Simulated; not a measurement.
# Simulated STM of Ni monolayer on Ta(100), started ferromagnetic, part 2 of 3

Wanted: filled- and empty-state images of Ni monolayer on Ta(100), started ferromagnetic.

Plane-wave DFT, PBE, built-in PAW (the session's first sound run).

So far. Step 2 (Relaxation): The work function of the upper face is 4.60 eV.

## 3. Band densities for the images

This step: plane-wave DFT, PBE, built-in PAW; Tersoff-Hamann images.

In the Tersoff-Hamann model the current follows the density of the states between the Fermi level and the bias, at the tip's place. That density is a faint tail, so the mesh is dense, empty bands are added and converged tightly, and narrow windows give the spectrum.

File input.yaml:

```yaml
crystal:
  lattice:
    - [4.6810468915, 0.0, 0.0]
    - [0.0, 4.6810468915, 0.0]
    - [0.0, 0.0, 25.0063058824]
  atoms:
    - { symbol: Ta, position: [0.0, 0.5, 0.3399142616] }
    - { symbol: Ta, position: [0.5, 0.0, 0.3399142616] }
    - { symbol: Ta, position: [0.0, 0.0, 0.4060975679] }
    - { symbol: Ta, position: [0.5, 0.5, 0.4060975679] }
    - { symbol: Ta, position: [0.0, 0.5, 0.471366741] }
    - { symbol: Ta, position: [0.5, 0.0, 0.471366741] }
    - { symbol: Ta, position: [0.0, 0.0, 0.5387636671] }
    - { symbol: Ta, position: [0.5, 0.5, 0.5387636671] }
    - { symbol: Ta, position: [0.0, 0.5, 0.6050777016] }
    - { symbol: Ta, position: [0.5, 0.0, 0.6050777016] }
    - { symbol: Ni, position: [0.0, 0.0, 0.6515034882], spin: 3.0 }
    - { symbol: Ni, position: [0.5, 0.5, 0.6515034882], spin: 3.0 }
magnetization:
  spin_polarized: true
kpoints:
  mp_grid: { grid: [14, 14, 1] }
hamiltonian:
  xc: pbe
scf:
  occupations: { method: fermi_dirac, width: 0.05 }
  convergence: { dr2_threshold: 1.0e-09 }
  n_extra_bands: 25
efield:
  axis: 3
  dipole_correction: true
  ramp_position: 0.97
  ramp_width: 0.06
output:
  band_densities:
    - { e_range: [-0.2, 0] }
    - { e_range: [-0.7, 0] }
    - { e_range: [-1.5, 0] }
    - { e_range: [0, 0.2] }
    - { e_range: [0, 0.7] }
    - { e_range: [0, 1.5] }
    - { e_range: [-2.0, -1.8] }
    - { e_range: [-1.8, -1.6] }
    - { e_range: [-1.6, -1.4] }
    - { e_range: [-1.4, -1.2] }
    - { e_range: [-1.2, -1.0] }
    - { e_range: [-1.0, -0.8] }
    - { e_range: [-0.8, -0.6] }
    - { e_range: [-0.6, -0.4] }
    - { e_range: [-0.4, -0.2] }
    - { e_range: [0.2, 0.4] }
    - { e_range: [0.4, 0.6] }
    - { e_range: [0.6, 0.8] }
    - { e_range: [0.8, 1.0] }
    - { e_range: [1.0, 1.2] }
    - { e_range: [1.2, 1.4] }
    - { e_range: [1.4, 1.6] }
    - { e_range: [1.6, 1.8] }
    - { e_range: [1.8, 2.0] }
  band_residual_tolerance: 0.0001
  dos: { projected: true, e_range: [-5, 4] }
  write_potential: true
  write_density: true
  volumetric_format: npy
```

Run with:

```sh
> dft run input.yaml --threads 4 --pin off --max-ram 6144MiB --backend cpu --events-out ev --progress --plain --runs-dir out
```

Numbers of over 12 decimals in the logs are rounded to 6 here.

What it wrote:

```text
[...]
Crystal: 12 atoms, lattice volume = 547.943 Å³
Basis set: ecut = 420 eV, 10715 PW (Γ)
Bands: 108, of which v1, the nominal top of the filled ones, is band 83 counted from 1 (82 counted from 0)
Symmetry: 16 space group operations
k-points: 36 of 196
[...]
Starting moments: Σ|m| = 6 μB on 2 of 12 sites
[...]
SCF iter   1: F=—  HF=-111003.763102 eV  |F-HF|=—  |Δ(HF+E_count)|=         —  Δρ=4.99e-2 (↑4.99e-2 ↓4.65e-2)  dr2=1.26e2  dr2_m=9.35e0  M=0.734 μB ∫|m|=1.140 μB  β_m=0.37  ethr=3.10e-3  p=0.000 e·Å  D=5.23e-7 V/Å  ΔV_dip=-0.00 eV  dr2_dipole=2.75e0  V_vac-E_F(+/−)=7.32/7.32 eV  ⟨swp⟩=8.3  Hψ=35445  notcnv=0  defer=118
[...]
SCF iter  17: F=-110996.170638 eV  HF=-110996.170638 eV  |F-HF|=3.35e-10  |Δ(HF+E_count)|=   1.54e-9  Δρ=1.82e-7 (↑1.64e-7 ↓1.82e-7)  dr2=3.29e-10  dr2_m=3.42e-11  M=-0.000 μB ∫|m|=0.000 μB  ethr=1.00e-12  p=-0.070 e·Å  D=-2.33e-2 V/Å  ΔV_dip=0.58 eV  dr2_dipole=2.20e-11  V_vac-E_F(+/−)=4.58/3.99 eV  ⟨swp⟩=18.3  Hψ=41586  notcnv=0
SCF 1 converged in 17 iterations: F = -110996.170638 eV  dr2 = 3.29e-10
[...]
NSCF: frozen V_eff on 1 k-points
efield: sawtooth ramp at fractional position 0.9700 (kept from the solve that this one continues, or follows in the run), width 0.0600; the density the first Hamiltonian is built on has a dipole p = -0.070 e·Å; the dipole correction subtracts the counter field D = -2.33e-2 V/Å, which shifts the + side's vacuum level by +0.58 eV against the − side's; the planar-averaged density in the ramp window peaks in size at 3.2e-6 e/Å³
SCF converged after 17 iterations
Magnetization: -0.0000 μB (83.0000 up, 83.0000 down)
Absolute magnetization: 0.0001 μB (∫|ρ↑−ρ↓|, with the PAW one-centre terms)
[...]
Per-site moments (μB) at R_I (Å): [(3.9319259113809666e-8, 1.182449), (3.93192591138097e-8, 1.182449), (-6.76552627361477e-8, 1.177031), (-6.76552627361477e-8, 1.177031), (-1.3427769625547062e-6, 1.177031), (-1.342776962554706e-6, 1.177031), (-2.945006669349785e-6, 1.162923), (-2.9450066693497845e-6, 1.162923), (-4.59008731192064e-6, 1.077709), (-4.59008731192064e-6, 1.077709), (-4.123133567248048e-6, 1.077709), (-4.123133567248048e-6, 1.077709)]
Free energy (F): -110996.170638 eV
[...]
Internal energy: -110996.059424 eV  (E = F + TS)
E sigma→0 (E₀):  -110996.115031 eV
Entropy (-TS):   -0.111214 eV (-9.268 meV/atom)
Fermi energy:    4.391966 eV
Dipole field:    D = -0.023268 V/Å  (p = -0.070459 e·Å, saw-weighted, corrected)
Work function:   Φ+ = 4.5761 eV   Φ− = 3.9942 eV
[...]
--- Band table (eV; the first three rows and the last of 72) ---
  k-point 0 ↑: bands = [... 79 lower, 4.2194, 4.2893, 4.8628, 4.8628, 4.8782, 4.8782, 5.2450, 5.3949, ... 21 higher]
  k-point 1 ↑: bands = [... 79 lower, 4.2028, 4.2703, 4.7753, 4.7802, 4.8842, 4.8862, 5.2667, 5.2969, ... 21 higher]
  k-point 2 ↑: bands = [... 79 lower, 4.1385, 4.1877, 4.5736, 4.6122, 4.8274, 4.8887, 4.9581, 5.1878, ... 21 higher]
  k-point 35 ↓: bands = [... 79 lower, 4.2649, 4.2762, 4.2762, 4.5518, 4.5518, 4.6075, 4.6075, 5.1589, ... 21 higher]
--- Band densities, each state counted as filled ---
  window                                       electrons  max residual (eV)  cut levels
  e_range: [-0.2, 0]                 1.260204 + 1.260204             4.9e-6           0
  e_range: [-0.7, 0]                 5.056122 + 5.056122             4.9e-6           0
  e_range: [-1.5, 0]               12.239796 + 12.239796             4.9e-6           0
  e_range: [0, 0.2]                  1.438776 + 1.438776             1.6e-5           0
  e_range: [0, 0.7]                  5.530612 + 5.530612             4.8e-5           0
  e_range: [0, 1.5]                  8.775510 + 8.775510             5.0e-5           0
  e_range: [-2, -1.8]                2.530612 + 2.530612             2.8e-6           0
  e_range: [-1.8, -1.6]              2.755102 + 2.755102             2.9e-6           0
  e_range: [-1.6, -1.4]              0.959184 + 0.959184             2.7e-6           0
  e_range: [-1.4, -1.2]              2.183673 + 2.183673             2.8e-6           0
  e_range: [-1.2, -1]                1.826531 + 1.826531             2.8e-6           0
  e_range: [-1, -0.8]                1.714286 + 1.714286             2.4e-6           0
  e_range: [-0.8, -0.6]              1.785714 + 1.785714             2.9e-6           0
  e_range: [-0.6, -0.4]              1.387755 + 1.387755             2.8e-6           0
  e_range: [-0.4, -0.2]              1.489796 + 1.489796             2.8e-6           0
  e_range: [0.2, 0.4]                1.459184 + 1.459184             1.8e-5           0
  e_range: [0.4, 0.6]                1.693878 + 1.693878             4.8e-5           0
  e_range: [0.6, 0.8]                1.622449 + 1.622449             5.0e-5           0
  e_range: [0.8, 1]                  1.209184 + 1.209184             4.5e-5           0
  e_range: [1, 1.2]                  0.760204 + 0.760204             4.7e-5           0
  e_range: [1.2, 1.4]                0.469388 + 0.469388             4.7e-5           0
  e_range: [1.4, 1.6]                0.408163 + 0.408163             2.4e-5           0
  e_range: [1.6, 1.8]                1.137755 + 1.137755             5.0e-5           0
  e_range: [1.8, 2]                  1.336735 + 1.336735             4.4e-5           0
```

Run time: 8.4 min. Hardware: 4 threads of Arm Neoverse N1, shared host; peak memory 4.5 GiB.

This step gave:

```
energy at zero smearing        : -110996.1150 eV
work function, upper face      : 4.576 eV
work function, lower face      : 3.994 eV
dipole along the normal        : -0.07046 e·Å
decay constant at -0.2 V       : 1.191 Å⁻¹
decay constant at -0.7 V       : 1.134 Å⁻¹
decay constant at -1.5 V       : 1.139 Å⁻¹
decay constant at +0.2 V       : 1.163 Å⁻¹
decay constant at +0.7 V       : 1.172 Å⁻¹
decay constant at +1.5 V       : 1.154 Å⁻¹
step between the vacuum levels : 0.5819 eV
```

Tip height over the top atom over a1 and a2. Constant current at the density 1.783e-05 e/Å^3, sample bias +0.2 V, tip polarisation 0.4 along the up spin.

Values in Å, 16 rows by 16 columns:
```
4.036 4.033 4.025 4.013 3.999 3.986 3.974 3.967 3.965 3.967 3.974 3.986 3.999 4.013 4.025 4.033
4.028 4.025 4.019 4.009 3.998 3.988 3.980 3.974 3.973 3.974 3.980 3.988 3.998 4.009 4.019 4.025
4.015 4.013 4.009 4.004 3.998 3.992 3.988 3.986 3.985 3.986 3.988 3.992 3.998 4.004 4.009 4.013
4.000 3.999 3.998 3.998 3.997 3.998 3.998 3.999 4.000 3.999 3.998 3.998 3.997 3.998 3.998 3.999
3.985 3.986 3.988 3.992 3.998 4.004 4.009 4.013 4.015 4.013 4.009 4.004 3.998 3.992 3.988 3.986
3.973 3.974 3.980 3.988 3.998 4.009 4.019 4.025 4.028 4.025 4.019 4.009 3.998 3.988 3.980 3.974
3.965 3.967 3.974 3.986 3.999 4.013 4.025 4.033 4.036 4.033 4.025 4.013 3.999 3.986 3.974 3.967
3.962 3.965 3.973 3.985 4.000 4.015 4.028 4.036 4.039 4.036 4.028 4.015 4.000 3.985 3.973 3.965
3.965 3.967 3.974 3.986 3.999 4.013 4.025 4.033 4.036 4.033 4.025 4.013 3.999 3.986 3.974 3.967
3.973 3.974 3.980 3.988 3.998 4.009 4.019 4.025 4.028 4.025 4.019 4.009 3.998 3.988 3.980 3.974
3.985 3.986 3.988 3.992 3.998 4.004 4.009 4.013 4.015 4.013 4.009 4.004 3.998 3.992 3.988 3.986
4.000 3.999 3.998 3.998 3.997 3.998 3.998 3.999 4.000 3.999 3.998 3.998 3.997 3.998 3.998 3.999
4.015 4.013 4.009 4.004 3.998 3.992 3.988 3.986 3.985 3.986 3.988 3.992 3.998 4.004 4.009 4.013
4.028 4.025 4.019 4.009 3.998 3.988 3.980 3.974 3.973 3.974 3.980 3.988 3.998 4.009 4.019 4.025
4.036 4.033 4.025 4.013 3.999 3.986 3.974 3.967 3.965 3.967 3.974 3.986 3.999 4.013 4.025 4.033
4.039 4.036 4.028 4.015 4.000 3.985 3.973 3.965 3.962 3.965 3.973 3.985 4.000 4.015 4.028 4.036
```
Columns: a1 from 0 to 0.938; rows upwards: a2 from 0 to 0.938.

Tip height over the top atom over a1 and a2. Constant current at the density 3.795e-05 e/Å^3, sample bias +0.7 V.

Ten even steps from '0' (3.91 Å) to '9' (4.07 Å):
```
9987531000135789
8876542111245678
7766544333445667
5555555555555555
3344566777665443
1124567888765421
0013578999875310
0013578999875310
0013578999875310
1124567888765421
3344566777665443
5555555555555555
7766544333445667
8876542111245678
9987531000135789
9987531000135789
```
Columns: a1 from 0 to 0.938; rows upwards: a2 from 0 to 0.938.

Tip height over the top atom over a1 and a2. Constant current at the density 1.646e-03 e/Å^3, sample bias +1.5 V.

Values in Å, 16 rows by 16 columns:
```
2.61 2.60 2.58 2.54 2.50 2.45 2.40 2.38 2.36 2.38 2.40 2.45 2.50 2.54 2.58 2.60
2.58 2.58 2.56 2.53 2.49 2.46 2.43 2.40 2.40 2.40 2.43 2.46 2.49 2.53 2.56 2.58
2.55 2.54 2.53 2.51 2.49 2.47 2.46 2.45 2.45 2.45 2.46 2.47 2.49 2.51 2.53 2.54
2.50 2.50 2.49 2.49 2.49 2.49 2.49 2.50 2.50 2.50 2.49 2.49 2.49 2.49 2.49 2.50
2.45 2.45 2.46 2.47 2.49 2.51 2.53 2.54 2.55 2.54 2.53 2.51 2.49 2.47 2.46 2.45
2.40 2.40 2.43 2.46 2.49 2.53 2.56 2.58 2.58 2.58 2.56 2.53 2.49 2.46 2.43 2.40
2.36 2.38 2.40 2.45 2.50 2.54 2.58 2.60 2.61 2.60 2.58 2.54 2.50 2.45 2.40 2.38
2.35 2.36 2.40 2.45 2.50 2.55 2.58 2.61 2.62 2.61 2.58 2.55 2.50 2.45 2.40 2.36
2.36 2.38 2.40 2.45 2.50 2.54 2.58 2.60 2.61 2.60 2.58 2.54 2.50 2.45 2.40 2.38
2.40 2.40 2.43 2.46 2.49 2.53 2.56 2.58 2.58 2.58 2.56 2.53 2.49 2.46 2.43 2.40
2.45 2.45 2.46 2.47 2.49 2.51 2.53 2.54 2.55 2.54 2.53 2.51 2.49 2.47 2.46 2.45
2.50 2.50 2.49 2.49 2.49 2.49 2.49 2.50 2.50 2.50 2.49 2.49 2.49 2.49 2.49 2.50
2.55 2.54 2.53 2.51 2.49 2.47 2.46 2.45 2.45 2.45 2.46 2.47 2.49 2.51 2.53 2.54
2.58 2.58 2.56 2.53 2.49 2.46 2.43 2.40 2.40 2.40 2.43 2.46 2.49 2.53 2.56 2.58
2.61 2.60 2.58 2.54 2.50 2.45 2.40 2.38 2.36 2.38 2.40 2.45 2.50 2.54 2.58 2.60
2.62 2.61 2.58 2.55 2.50 2.45 2.40 2.36 2.35 2.36 2.40 2.45 2.50 2.55 2.58 2.61
```
Columns: a1 from 0 to 0.938; rows upwards: a2 from 0 to 0.938.

Tip height over the top atom over a1 and a2. Constant current at the density 4.636e-05 e/Å^3, sample bias -1.5 V, tip polarisation 0.4 along the up spin.

Values in Å, 16 rows by 16 columns:
```
4.030 4.028 4.021 4.011 4.000 3.988 3.978 3.971 3.969 3.971 3.978 3.988 4.000 4.011 4.021 4.028
4.023 4.021 4.016 4.008 3.999 3.990 3.983 3.978 3.976 3.978 3.983 3.990 3.999 4.008 4.016 4.021
4.013 4.011 4.008 4.004 3.999 3.994 3.990 3.988 3.987 3.988 3.990 3.994 3.999 4.004 4.008 4.011
4.000 4.000 3.999 3.999 3.999 3.999 3.999 4.000 4.000 4.000 3.999 3.999 3.999 3.999 3.999 4.000
3.987 3.988 3.990 3.994 3.999 4.004 4.008 4.011 4.013 4.011 4.008 4.004 3.999 3.994 3.990 3.988
3.976 3.978 3.983 3.990 3.999 4.008 4.016 4.021 4.023 4.021 4.016 4.008 3.999 3.990 3.983 3.978
3.969 3.971 3.978 3.988 4.000 4.011 4.021 4.028 4.030 4.028 4.021 4.011 4.000 3.988 3.978 3.971
3.967 3.969 3.976 3.987 4.000 4.013 4.023 4.030 4.033 4.030 4.023 4.013 4.000 3.987 3.976 3.969
3.969 3.971 3.978 3.988 4.000 4.011 4.021 4.028 4.030 4.028 4.021 4.011 4.000 3.988 3.978 3.971
3.976 3.978 3.983 3.990 3.999 4.008 4.016 4.021 4.023 4.021 4.016 4.008 3.999 3.990 3.983 3.978
3.987 3.988 3.990 3.994 3.999 4.004 4.008 4.011 4.013 4.011 4.008 4.004 3.999 3.994 3.990 3.988
4.000 4.000 3.999 3.999 3.999 3.999 3.999 4.000 4.000 4.000 3.999 3.999 3.999 3.999 3.999 4.000
4.013 4.011 4.008 4.004 3.999 3.994 3.990 3.988 3.987 3.988 3.990 3.994 3.999 4.004 4.008 4.011
4.023 4.021 4.016 4.008 3.999 3.990 3.983 3.978 3.976 3.978 3.983 3.990 3.999 4.008 4.016 4.021
4.030 4.028 4.021 4.011 4.000 3.988 3.978 3.971 3.969 3.971 3.978 3.988 4.000 4.011 4.021 4.028
4.033 4.030 4.023 4.013 4.000 3.987 3.976 3.969 3.967 3.969 3.976 3.987 4.000 4.013 4.023 4.030
```
Columns: a1 from 0 to 0.938; rows upwards: a2 from 0 to 0.938.

Density over a1 and a2. Constant height 4 Å over the top atom, sample bias -0.2 V.

Ten even steps from '_' (7.61 × 1e-6 e/Å³) to '@' (8.28 × 1e-6 e/Å³):
```
@@@@%%##++--..______..--++##%%@@
%%%%##**++==::......::==++**##%%
####****++++==------==++++****##
++++++++++++++++++++++++++++++++
----==++++****######****++++==--
....::==++**##%%%%%%##**++==::..
____..--++##%%@@@@@@%%##++--..__
____..--++##%%@@@@@@%%##++--..__
____..--++##%%@@@@@@%%##++--..__
....::==++**##%%%%%%##**++==::..
----==++++****######****++++==--
++++++++++++++++++++++++++++++++
####****++++==------==++++****##
%%%%##**++==::......::==++**##%%
@@@@%%##++--..______..--++##%%@@
@@@@%%##++--..______..--++##%%@@
```
Columns: a1 from 0 to 0.938; rows upwards: a2 from 0 to 0.938.

Local density of states 4 A over the top atom against energy, zero at the Fermi level; values in e/(Å³ eV):

```tsv
energy (eV)	mean over the cell	over the first top atom	over the second top atom	over Ni (atom 11)	over Ta (atom 9)
-1.90	9.3e-6	8.4e-6	8.4e-6	8.4e-6	1.0e-5
-1.70	1.0e-5	1.1e-5	1.1e-5	1.1e-5	9.7e-6
-1.50	4.9e-7	4.5e-7	4.5e-7	4.5e-7	5.0e-7
-1.30	8.4e-7	1.1e-6	1.1e-6	1.1e-6	5.4e-7
-1.10	7.6e-7	1.2e-6	1.2e-6	1.2e-6	4.4e-7
-0.90	1.2e-6	1.2e-6	1.2e-6	1.2e-6	1.4e-6
-0.70	4.4e-5	4.7e-5	4.7e-5	4.7e-5	4.2e-5
-0.50	7.1e-5	7.7e-5	7.7e-5	7.7e-5	6.7e-5
-0.30	7.3e-5	8.1e-5	8.1e-5	8.1e-5	6.6e-5
-0.10	4.0e-5	4.1e-5	4.1e-5	4.1e-5	3.8e-5
0.10	8.9e-5	9.8e-5	9.8e-5	9.8e-5	8.2e-5
0.30	4.7e-5	5.4e-5	5.4e-5	5.4e-5	4.2e-5
0.50	3.6e-5	4.8e-5	4.8e-5	4.8e-5	2.6e-5
0.70	3.6e-5	4.6e-5	4.6e-5	4.6e-5	2.6e-5
0.90	3.7e-5	3.6e-5	3.6e-5	3.6e-5	3.7e-5
1.10	1.8e-5	1.6e-5	1.6e-5	1.6e-5	2.1e-5
1.30	1.1e-5	6.3e-6	6.3e-6	6.3e-6	1.5e-5
1.50	1.2e-5	1.4e-5	1.4e-5	1.4e-5	1.0e-5
1.70	2.7e-5	2.6e-5	2.6e-5	2.6e-5	2.8e-5
1.90	3.7e-5	3.7e-5	3.7e-5	3.7e-5	3.7e-5
```

Table of spin polarisation of the vacuum states at 4 A by energy, zero at the Fermi level:

```tsv
energy (eV)	mean over the cell	over the first top atom	over the second top atom	over Ni (atom 11)	over Ta (atom 9)
-1.90	-1.3e-5	-1.5e-5	-1.5e-5	-1.5e-5	-1.2e-5
-1.70	-1.2e-5	-1.1e-5	-1.1e-5	-1.1e-5	-1.1e-5
-1.50	-1.0e-5	-5.7e-6	-5.7e-6	-5.7e-6	-1.3e-5
-1.30	-1.2e-5	-1.4e-5	-1.4e-5	-1.4e-5	-1.3e-5
-1.10	-1.4e-5	-9.2e-6	-9.2e-6	-9.2e-6	-1.9e-5
-0.90	-1.2e-5	-9.8e-6	-9.8e-6	-9.8e-6	-1.4e-5
-0.70	-3.1e-7	-2.1e-7	-2.1e-7	-2.1e-7	-1.7e-7
-0.50	-2.8e-5	-2.8e-5	-2.8e-5	-2.8e-5	-2.8e-5
-0.30	1.9e-5	1.8e-5	1.8e-5	1.8e-5	2.0e-5
-0.10	-9.2e-6	-9.3e-6	-9.3e-6	-9.3e-6	-8.8e-6
0.10	1.4e-6	1.4e-6	1.4e-6	1.4e-6	1.8e-6
0.30	1.4e-5	1.2e-5	1.2e-5	1.2e-5	1.6e-5
0.50	-5.2e-8	-3.4e-6	-3.4e-6	-3.4e-6	5.6e-6
0.70	3.2e-6	3.6e-7	3.6e-7	3.6e-7	5.6e-6
0.90	3.2e-7	5.1e-6	5.1e-6	5.1e-6	-2.0e-6
1.10	-7.4e-6	1.5e-6	1.5e-6	1.5e-6	-1.5e-5
1.30	2.2e-6	8.0e-6	8.0e-6	8.0e-6	1.6e-8
1.50	-3.5e-6	-3.8e-6	-3.8e-6	-3.8e-6	-3.9e-6
1.70	-7.8e-6	-5.0e-6	-5.0e-6	-5.0e-6	-9.1e-6
1.90	-1.8e-6	1.6e-7	1.6e-7	1.6e-7	-1.9e-6
```

States from 0 to 0.7 eV. Planar mean of the window's density against height over the top atom:

```tsv
height over the top atom (Å)	planar mean of the window's density (e/Å³)
1.50	0.00949
1.75	0.00582
2.00	0.00346
2.25	0.00202
2.50	0.00117
2.75	6.7e-4
3.00	3.8e-4
3.25	2.2e-4
3.50	1.2e-4
3.75	6.8e-5
4.00	3.8e-5
4.25	2.1e-5
4.50	1.2e-5
4.75	6.4e-6
5.00	3.5e-6
5.25	1.9e-6
5.50	1.1e-6
5.75	5.8e-7
6.00	3.2e-7
6.25	1.7e-7
6.50	9.5e-8
6.75	5.2e-8
7.00	2.8e-8
```

Projected DOS per atom over height of the atomic layer and energy from the Fermi level. Layers: Ta2 Ta2 Ta2 Ta2 Ta2 Ni2 from below.

Ten even steps from '_' (0.08 states/eV) to '@' (5.65 states/eV), each cell a mean:
```
..::..::..__
__........__
__..::::..__
________..__
::__..__..__
::....__::__
..__________
::______::__
++......::..
::....::::..
::....::....
::..::::..::
::::--::..--
::::....__**
::::......@@
__..__..::%%
__........::
::::....::--
__........__
____________
____......__
____________
```
Columns: height of the atomic layer (Å) from 8.5 to 16.3 (not evenly spaced); rows upwards: energy from the Fermi level (eV) from -4.97 to 3.92.

Band density in the ca plane at fractional y = 0.000, with atoms of Ta and Ni within 0.2 Å of it.

Ten steps, logarithmic in the rise over the least value, from '0' (0.00 Å⁻³) to '9' (0.36 Å⁻³), each cell a mean:
```
11111343322222344431104886421000000000000000
11122344332223455542211333321000000000000000
12223332222223344433322222210000000000000000
23333221223333333334443322110000000000000000
34444311124443333334454322110000000000000000
33334310024332233334344321110000000000000000
34434311124333333334444322110000000000000000
23443321123333333334444322110000000000000000
22333222222223333333333222210000000000000000
11222333332223345433221223211000000000000000
11112343432223455542103565321000000000000000
11111233322222233431015997421000000000000000
```
Columns run along c (16.0 Å, from fractional 0.31 to 0.95 of the cell), rows up along a (4.7 Å). Atoms in or near the plane, at fractional coordinates: Ta at (0.34, 0.50), Ta at (0.41, 0.00), Ta at (0.47, 0.50), Ta at (0.54, 0.00), Ta at (0.61, 0.50), Ni at (0.65, 0.00).

[end of part 2 of 3]

[Logs are printed without paths, hosts, clocks, repeated set-up lines and the standing remarks that a program may print on its own settings, such as how far it seeks lower states.]

[Hosts, paths, dates, database ids (printed as entryN), source tags and the programs' standing remarks are cut or masked in the printed files.]
